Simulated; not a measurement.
# Bi2Te3 (quintuple layer): band gap by G0W0 on PBE

Wanted: the gap of Bi2Te3 (quintuple layer) with a many-body correction, and the time that it takes.

Main program and level: unnamed code; PBE, then G0W0 on it, plane waves, PAW.

### 1. Starting point

The cell holds 5 atoms: 3 Te and 2 Bi. Cell: a = 4.426 Å, b = 4.426 Å, c = 38.300 Å, α = 90.0°, β = 90.0°, γ = 120.0°. Vacuum lies along c.

The structure was relaxed with PBE. The runs that relaxed it are not among those shown. Spin-orbit coupling is left out unless a step names it. The Coulomb interaction is cut off across the vacuum.

### 2. The PBE band structure

Levels along a band path and on the mesh show where this functional puts the band edges.

This step: DFT, PBE, plane waves, PAW; PAW set soft_1.

Input file input.yaml:

```yaml
crystal:
  lattice:
    - [4.4255494105, 0.0, 0.0]
    - [-2.2127747053, 3.8326382152, 0.0]
    - [0.0, 0.0, 38.3]
  atoms:
    - { symbol: Te, position: [0.0, 0.0, 0.5] }
    - { symbol: Bi, position: [0.3333333333, 0.6666666667, 0.5538264211] }
    - { symbol: Bi, position: [0.6666666667, 0.3333333333, 0.4461735789] }
    - { symbol: Te, position: [0.6666666667, 0.3333333333, 0.5988334388] }
    - { symbol: Te, position: [0.3333333333, 0.6666666667, 0.4011665612] }
  periodic: [true, true, false]
kpoints:
  mp_grid: { grid: [6, 6, 1] }
  band_path:
    path:
      - [0, 0, 0]
      - [0.5, 0, 0]
      - [0.3333333333333, 0.3333333333333, 0]
      - [0, 0, 0]
    npoints: 10
hamiltonian:
  xc: pbe
  pseudopotentials: { kind: paw, paw: { folder: soft_1 } }
scf:
  occupations: { method: fermi_dirac, width: 0.02 }
  n_extra_bands: 5
output:
  eigenvalues: true
  write_density: true
  write_potential: true
  elf: true
  volumetric_format: npy
```

Started as:

```bash
$ dft run input.yaml --threads 4 --pin off --max-ram 17510MiB --backend cpu --events-out ev --progress --plain --runs-dir out
```

Numbers of over 12 decimals in the logs are rounded to 6 here.

Log:

```text
scf.n_extra_bands = 5 over 39 filled bands (N_el = 78.0): the run solves 44 bands
Engine: dft, aarch64-unknown-linux-gnu
Pseudopotentials: kind: paw
Pseudopotential: Te, paw, valence charge 16, recommended cutoff 420 eV (normal), soft_1/Te.paw
Pseudopotential: Bi, paw, valence charge 15, recommended cutoff 420 eV (normal), soft_1/Bi.paw
Functional definition: PBE
  parameter kappa = 0.804
  parameter beta = 0.066725
  exchange = pbe_x(kappa = kappa, mu = beta*pi^2/3)
  correlation = pbe_c(beta = beta)
Crystal: 5 atoms, lattice volume = 649.627 Å³
Basis set: ecut = 420 eV, 12783 PW (Γ)
Bands: 44, of which v1, the nominal top of the filled ones, is band 39 counted from 1 (38 counted from 0)
Symmetry: 12 space group operations
Space group: P-3m1 (ITA 164), of the structure as read, at distance tolerance 8.7e-5 Å
k-points: 7 of 36
Non-local potential: Te, projectors of the file, l = 0: 2, l = 1: 2, l = 2: 2, l = 3: 1
Non-local potential: Bi, projectors of the file, l = 0: 2, l = 1: 2, l = 2: 2, l = 3: 1
PAW form: soft (Blöchl's): semilocal exchange-correlation on the pseudo side does not see the compensation charge
PAW one-centre angular grid: Te, 590 points (default); XC on 64 Gauss nodes
PAW one-centre angular grid: Bi, 590 points (default); XC on 64 Gauss nodes
Initial density: superposition of atomic densities (neutral atoms: chi_scale 0, normalization atom)
Initial wavefunctions: pseudopotential atomic-orbital guess
Functional: x = pbe(κ = 0.804, μ = 0.219515), c = pbe(β = 0.066725)
iter 1 solved again at ethr=2.24e-3 eV; its pass at ethr=3.10e-3 eV (dr2=1.74e0 eV) is discarded
SCF iter   1: F=—  HF=-45740.151242 eV  |F-HF|=—  |Δ(HF+E_count)|=         —  Δρ=1.02e-2  dr2=1.74e0  ethr=2.24e-3  ⟨swp⟩=1.1  Hψ=2110  notcnv=0
preconditioner: auto → Resta (q_TF=auto, 1.916 Å⁻¹)  ε∞=2.1  [insulator: Δε(μ)=1.267 eV  Ē_g=7.486 eV  σ=0.020 eV  W_gap=1.00  n_scr=100 (ndim 8)  ℏωp=7.7 eV  f_vac=0.702  D(μ)=0.00/eV (n_scr^D=0)  ε∞_Penn≈2.1  vacuum switching on, ρ_ref=4.1e-3 e/Å³]
SCF iter   2: F=—  HF=-45739.893478 eV  |F-HF|=—  |Δ(HF+E_count)|=   2.58e-1  Δρ=4.96e-3  dr2=1.14e0  ethr=2.23e-3  ⟨swp⟩=4.0  Hψ=549  notcnv=0
SCF iter   3: F=—  HF=-45739.851287 eV  |F-HF|=—  |Δ(HF+E_count)|=   4.22e-2  Δρ=3.92e-3  dr2=6.27e-1  ethr=1.46e-3  ⟨swp⟩=4.0  Hψ=488  notcnv=0  defer=6
SCF iter   4: F=—  HF=-45739.796472 eV  |F-HF|=—  |Δ(HF+E_count)|=   5.48e-2  Δρ=1.99e-3  dr2=6.61e-2  ethr=8.03e-4  ⟨swp⟩=2.4  Hψ=432  notcnv=0  defer=6
SCF iter   5: F=—  HF=-45739.791431 eV  |F-HF|=—  |Δ(HF+E_count)|=   5.04e-3  Δρ=5.47e-4  dr2=8.68e-3  ethr=8.47e-5  ⟨swp⟩=3.1  Hψ=444  notcnv=0  defer=6
SCF iter   6: F=—  HF=-45739.791046 eV  |F-HF|=—  |Δ(HF+E_count)|=   3.84e-4  Δρ=1.08e-4  dr2=7.06e-5  ethr=1.11e-5  ⟨swp⟩=2.7  Hψ=443  notcnv=0  defer=6
SCF iter   7: F=—  HF=-45739.791200 eV  |F-HF|=—  |Δ(HF+E_count)|=   1.53e-4  Δρ=3.46e-5  dr2=5.36e-6  ethr=9.05e-8  ⟨swp⟩=3.7  Hψ=755  notcnv=0  defer=6
SCF iter   8: F=—  HF=-45739.791202 eV  |F-HF|=—  |Δ(HF+E_count)|=   2.13e-6  Δρ=1.74e-5  dr2=3.72e-6  ethr=6.88e-9  ⟨swp⟩=2.7  Hψ=652  notcnv=0  defer=6
SCF iter   9: F=—  HF=-45739.791201 eV  |F-HF|=—  |Δ(HF+E_count)|=   7.56e-7  Δρ=4.00e-6  dr2=1.06e-7  ethr=1.28e-10  ⟨swp⟩=12.3  Hψ=1481  notcnv=0
SCF iter  10: F=-45739.791201 eV  HF=-45739.791201 eV  |F-HF|=2.31e-9  |Δ(HF+E_count)|=  1.82e-10  Δρ=7.53e-7  dr2=4.84e-9  ethr=1.28e-10  ⟨swp⟩=3.0  Hψ=652  notcnv=0
SCF 1 converged in 10 iterations: F = -45739.791201 eV  dr2 = 4.84e-9
  greatest PAW one-centre occupation: 0.998 electrons in one spin orbital (limit 2), on the Te atom at site 4 (counted from 0), in its partial waves of l = 2
NSCF: frozen V_eff on 31 k-points
WARN: The output density's exchange-correlation potential varies sharply where the density is thin. Do not read a vacuum level from v_tot or v_xc, or from such a field of the output density. On a cell that repeats whose density bears no net charge and no dipole along the vacuum's axis use v_es (v_loc + v_h of the components); under efield.dipole_correction with no amplitude use v_es + v_field, which holds any externa [...]
SCF converged after 10 iterations
Free energy (F): -45739.791201 eV
Harris-Foulkes:  -45739.791201 eV  (|F-HF|=2.31e-9)
Internal energy: -45739.791201 eV  (E = F + TS)
E sigma→0 (E₀):  -45739.791201 eV
Fermi energy:    -4.963850 eV
--- Per-component energies (eV) ---
  E_band       = -2085.945237
  E_kinetic    = 1017.849827
  E_local      = -214406.160802  (includes V_loc(G=0)·N_el)
  E_nonlocal   = 1014.633921
  E_hartree    = 106313.222661
  E_xc         = -669.831260
  E_vxc        = -566.317408  (∫ρ·V_xc dr)
  E_paw        = -35337.018482  (= ΣΔE_a)
  E_vpaw       = -1772.398646  (= ΣTr[D̂ρ^β])
  E_aug_tail   = 0.000673  (compensation charges beyond the density's cutoff)
  E_ewald      = 96327.512260
  E_smearing   = -0.000000  (= −TS)
  E_closure    = 0.000000  (closes the sum)
  Σ components = -45739.791201   (vs F -45739.791201, Δ=0.00e0)
--- Band table (eV; the first three rows and the last of 7) ---
  k-point 0: bands = [... 35 lower, -6.1895, -5.9179, -5.7187, -5.7187, -4.4857, -3.8529, -3.8529, -3.1048, ... 1 higher]
  k-point 1: bands = [... 35 lower, -6.5911, -5.8037, -5.6631, -5.4779, -4.0213, -3.5127, -3.4394, -2.7672, ... 1 higher]
  k-point 2: bands = [... 35 lower, -6.9379, -6.2809, -5.8529, -5.8150, -3.8836, -3.2044, -3.0312, -2.2654, ... 1 higher]
  k-point 6: bands = [... 35 lower, -7.6002, -6.4675, -5.8174, -5.8174, -3.4477, -2.8643, -2.8643, -1.5925, ... 1 higher]
```

Wall time 11 s (4 threads of Arm Neoverse V1, shared host); peak memory 1.1 GiB; 42 s of CPU time.

This step gave:

```yaml
filled_bands: 39
gap: 0.9523 eV
valence_top_at: k = (0.100, 0.100, 0.000)
conduction_bottom_at: Γ
least_direct_gap: 1.233 eV
cell_height: 38.3 Å
thickness_between_outer_atoms: 7.571 Å
ionisation_potential_top_face: 5.438 eV
electron_affinity_top_face: 4.486 eV
```

Over mesh and path the gap is 0.952 eV, from k = (0.100, 0.100, 0.000) to k = Γ. The least direct gap found is 1.233 eV, at k = Γ. On the 6×6×1 mesh alone the same run gives 0.992 eV, so that mesh misses an edge of PBE: 0.992 − 0.952 = +0.040 eV. The program's warnings for this run: xc potential rough in thin density.

Electronic bands along the path, in eV, zero at the top of the highest nominally filled band:

```
  point  band 36  band 37  band 38  band 39  band 40  band 41  band 42  band 43
      Γ    -0.75    -0.48    -0.28    -0.28     0.95     1.59     1.59     2.33
halfway    -1.18    -0.83    -0.29    -0.11     1.49     2.13     2.36     3.00
      M    -1.68    -0.96    -0.60    -0.48     1.52     2.27     2.31     3.28
halfway    -1.99    -0.85    -0.56    -0.34     1.98     2.21     2.46     3.56
      K    -2.16    -1.03    -0.38    -0.38     1.99     2.57     2.57     3.85
halfway    -1.37    -0.58    -0.29    -0.17     1.74     2.24     2.27     2.95
      Γ    -0.75    -0.48    -0.28    -0.28     0.95     1.59     1.59     2.33
```

Valence density in the ca plane at fractional y = 0.333, with atoms of Bi and Te within 0.2 Å of it. It is the smooth field of the valence electrons, not physical close to the nuclei.

Ten steps, logarithmic in the rise over the least value, from '0' (0 e/Å³) to '9' (14 e/Å³), each cell a mean:
```
00000000000000000001111222211111100111222221
00000000000000000000112455321100000011234432
00000000000000000000124677631000000012368863
00000000000000000000125788741000000012479974
00000000000000000000124788631000000012379973
00000000000000000000113566521000000012356643
00000000000000000001112333211110000011233321
00000000000000000011111111111111111111112111
00000000000000000111211110011121111111111000
00000000000000000112211100011222211221100000
00000000000000000112211100011222111111110000
00000000000000000011111111111111111111111110
```
Columns run along c (16.0 Å, from fractional 0.21 to 0.63 of the cell), rows up along a (4.4 Å). Atoms in or near the plane, at fractional coordinates: Bi at (0.45, 0.67), Te at (0.60, 0.67).

ELF in the ca plane at fractional y = 0.333, with atoms of Bi and Te within 0.2 Å of it. It is the smooth field of the valence electrons, not physical close to the nuclei.

Ten even steps from '0' (0.00) to '9' (0.73), each cell a mean:
```
00000000000000013456654445433555321235788899
00000000000000000123334555543222110147865679
00000000000000000001235423554110000257631258
00000000000000000001245222464200000257520037
00000000000000000001245322464100000257520138
00000000000000000112235544553211100147753469
00000000000000012344444555543344211236877789
00000000000000124677765443334677532234678888
00000000000001246888876421247888643443344433
00000000000001357998886411258998744443321100
00000000000001257998886421247888744443322211
00000000000000135788875432236787633333456765
```
Columns run along c (16.0 Å, from fractional 0.21 to 0.63 of the cell), rows up along a (4.4 Å). Atoms in or near the plane, at fractional coordinates: Bi at (0.45, 0.67), Te at (0.60, 0.67).

### 3. G0W0 on the 6×6×1 mesh

G0W0 replaces the xc potential by a self-energy built once from the orbitals of the start. Levels are corrected in the window of bands that the input names, at points of the mesh.

This step: G0W0 on PBE, plane waves, PAW; PAW set soft_1.

input.yaml, the sections that differ from step 2:

```yaml
kpoints:
  mp_grid: { grid: [6, 6, 1] }
scf:
  occupations: { method: fixed }
  convergence: { dr2_threshold: 1.0e-10 }
gw:
  n_empty_bands: 773
  ecut_chi: 65.0
  qp_bands: [v2, c2]
  qp_kpoints: band_edges
  screening: { model: contour_deformation }
# crystal, hamiltonian: as in step 2
# output: removed
```

Log:

```text
[...]
Crystal: 5 atoms, lattice volume = 649.627 Å³
Basis set: ecut = 420 eV, 12783 PW (Γ)
Bands: 47, of which v1, the nominal top of the filled ones, is band 39 counted from 1 (38 counted from 0)
Symmetry: 12 space group operations
[...]
k-points: 7 of 36
[...]
SCF iter  12: F=-45739.791201 eV  HF=-45739.791201 eV  |F-HF|=1.09e-10  |Δ(HF+E_count)|=  1.38e-10  Δρ=5.06e-8  dr2=1.55e-11  ethr=1.00e-12  ⟨swp⟩=24.1  Hψ=2385  notcnv=0
SCF 1 converged in 12 iterations: F = -45739.791201 eV  dr2 = 1.55e-11
[...]
NSCF: frozen V_eff on 7 k-points
G₀W₀ screening: q 1/7
[... further progress lines ...]
SCF converged after 12 iterations
Free energy (F): -45739.791201 eV
[...]
Internal energy: -45739.791201 eV  (E = F + TS)
E sigma→0 (E₀):  -45739.791201 eV
Fermi energy:    -5.477839 eV
[...]
--- Band table (eV; the first three rows and the last of 7) ---
  k-point 0: bands = [... 35 lower, -6.1894, -5.9178, -5.7186, -5.7186, -4.4857, -3.8528, -3.8528, -3.1048, ... 4 higher]
  k-point 1: bands = [... 35 lower, -6.5911, -5.8037, -5.6630, -5.4778, -4.0213, -3.5127, -3.4394, -2.7672, ... 4 higher]
  k-point 2: bands = [... 35 lower, -6.9379, -6.2809, -5.8529, -5.8150, -3.8836, -3.2044, -3.0312, -2.2654, ... 4 higher]
  k-point 6: bands = [... 35 lower, -7.6002, -6.4675, -5.8173, -5.8173, -3.4477, -2.8642, -2.8642, -1.5925, ... 4 higher]
--- G₀W₀: contour deformation, 7 samples at zero and on the imaginary axis and 2 off it, 36 q-points, 773 empty bands' worth ---
  eigenvalues of the whole cell's RPA ε∞ on this k-mesh (on a slab, of 1 + 4πα/V) = 1.2525, 7.7607, 7.7607; static W/v taken at q = 0 is 0.301725
  gw.qp_kpoints: band_edges: 7 of 7 stored k-points solved, in 1 pass; an edge of the gap read off the rows below is read off those points alone
    ik  band        ε_KS         Σx   Σc(E_QP)       V_xc       Z   E_QP_lin       E_QP  E_QP is
     0    38     -5.7186   -15.1736     1.2063   -13.7004  0.7068    -5.9882    -5.9855  root
     0    39     -5.7186   -15.1736     1.2063   -13.7004  0.7068    -5.9882    -5.9855  root
     0    40     -4.4857    -9.4967    -2.8896   -12.5951  0.7387    -4.2756    -4.2769  root
     0    41     -3.8528   -10.1502    -2.6871   -13.0360  0.7228    -3.6529    -3.6541  root
     1    38     -5.6630   -15.2553     1.2353   -13.7622  0.7062    -5.9232    -5.9208  root
     1    39     -5.4778   -15.0019     0.9909   -13.7976  0.7074    -5.6930    -5.6913  root
     1    40     -4.0213    -9.7757    -2.8588   -12.8466  0.7307    -3.8078    -3.8092  root
     1    41     -3.5127   -10.3144    -2.8178   -13.3551  0.7183    -3.2882    -3.2899  root
     2    38     -5.8529   -14.3590     0.9477   -13.1785  0.7054    -6.0877    -6.0856  root
     2    39     -5.8150   -15.1617     1.3188   -13.5727  0.7033    -6.0881    -6.0853  root
     2    40     -3.8836    -9.4626    -2.8968   -12.5503  0.7286    -3.6915    -3.6927  root
     2    41     -3.2044   -10.2149    -2.9648   -13.4131  0.7134    -2.9688    -2.9709  root
     3    38     -6.0387   -14.6515     1.2522   -13.1295  0.6970    -6.3116    -6.3085  root
     3    39     -5.9134   -15.1246     1.3684   -13.4778  0.7016    -6.1948    -6.1917  root
     3    40     -3.9202    -9.2460    -2.9071   -12.3302  0.7293    -3.7421    -3.7431  root
     3    41     -3.1661   -10.0784    -2.9872   -13.2935  0.7132    -2.9361    -2.9382  root
     4    38     -5.7234   -14.6567     0.9878   -13.4429  0.7065    -5.9513    -5.9494  root
     4    39     -5.6056   -14.9912     0.9827   -13.7847  0.7081    -5.8311    -5.8293  root
     4    40     -3.6970    -9.8251    -2.8686   -12.9052  0.7256    -3.4841    -3.4856  root
     4    41     -3.1998   -10.0208    -3.0523   -13.3127  0.7154    -2.9578    -2.9602  root
     5    38     -5.9609   -14.8840     1.3406   -13.2717  0.6984    -6.2358    -6.2327  root
     5    39     -5.7015   -14.9127     1.0481   -13.6346  0.7065    -5.9334    -5.9315  root
     5    40     -3.5458    -9.3554    -2.9311   -12.4765  0.7240    -3.3546    -3.3558  root
     5    41     -3.1549    -9.7958    -3.1315   -13.1633  0.7137    -2.9165    -2.9189  root
     6    38     -5.8173   -14.8437     1.2053   -13.3859  0.7026    -6.0723    -6.0698  root
     6    39     -5.8173   -14.8437     1.2053   -13.3859  0.7026    -6.0723    -6.0698  root
     6    40     -3.4477    -9.1239    -3.0311   -12.3523  0.7216    -3.2492    -3.2505  root
     6    41     -2.8642    -9.9384    -3.1999   -13.3866  0.7063    -2.6134    -2.6159  root
```

The job ended after 16 min (4 threads; peak memory 7.9 GiB).

Numbers from this step:

```yaml
bands_summed: 812
plane_waves_in_the_screening_matrix: 741
q_points_in_the_mesh: 36
g0w0_gap_over_the_corrected_points: 1.414 eV
k_of_the_valence_top: 0, 0.1667, 0
k_of_the_conduction_bottom: 0, 0, 0
starting_gap_on_the_mesh: 0.9921 eV
z_at_the_valence_top: 0.7074
z_at_the_conduction_bottom: 0.7387
least_direct_g0w0_gap_over_the_corrected_points: 1.709 eV
```

Over all 7 irreducible mesh points the G0W0 gap is 1.414 eV, from k = (0.000, 0.167, 0.000) to k = Γ. The PBE gap of this run on the mesh is 0.992 eV. The two states that bound the G0W0 gap lie that far apart at the start, so the correction of the gap is 1.414 − 0.992 = +0.422 eV.

Labels follow the order of the start: v1 is the top filled band, c1 the lowest empty one; levels that stay degenerate share a row, the window can cut a multiplet, doubted levels are not marked in this list, bands outside the window were not corrected, and the list may be a part of the corrected levels. Levels before and after the correction, in eV, zero at the valence-band top of each column:

```csv
,conduction bottom,valence top
Kohn-Sham,0.99,0.00
G0W0,1.41,0.00
```

```csv
,level,occupation,energy (eV)
Kohn-Sham,Γ v2-v1,2,-0.241
Kohn-Sham,Γ c1,0,0.992
Kohn-Sham,Γ c2,0,1.625
Kohn-Sham,(0 0.167 0) v2,2,-0.185
Kohn-Sham,(0 0.167 0) v1,2,0.000
Kohn-Sham,(0 0.167 0) c1,0,1.457
Kohn-Sham,(0 0.167 0) c2,0,1.965
G0W0,Γ v2-v1,2,-0.294
G0W0,Γ c1,0,1.414
G0W0,Γ c2,0,2.037
G0W0,(0 0.167 0) v2,2,-0.229
G0W0,(0 0.167 0) v1,2,0.000
G0W0,(0 0.167 0) c1,0,1.882
G0W0,(0 0.167 0) c2,0,2.401
```

The parts of the quasiparticle energy for the two states that bound the G0W0 gap, in eV on the run's own scale (QP = start + Σx + Σc − Vxc, with Σc at the quasiparticle energy):

```
             edge                      k  band   start       Σx      Σc      Vxc      Z      QP
      valence top  (0.000, 0.167, 0.000)    39  −5.478  −15.002   0.991  −13.798  0.707  −5.691
conduction bottom                      Γ    40  −4.486   −9.497  −2.890  −12.595  0.739  −4.277
```

[end of part 1 of 2]

[Paths, hosts, dates, memory and timing lines, banners, echoed tables and standing remarks are left out of the program output.]

[Logs are printed without paths, hosts, clocks, repeated set-up lines and the standing remarks that a program may print on its own settings, such as how far it seeks lower states.]

[Runs of the session that timed out or met a known fault of the program may be left out.]

[Cells called generated may have been cut or substituted from an entry of the Crystallography Open Database or the Materials Project.]

[Hosts, paths, dates, database ids (printed as entryN), source tags and the programs' standing remarks are cut or masked in the printed files.]
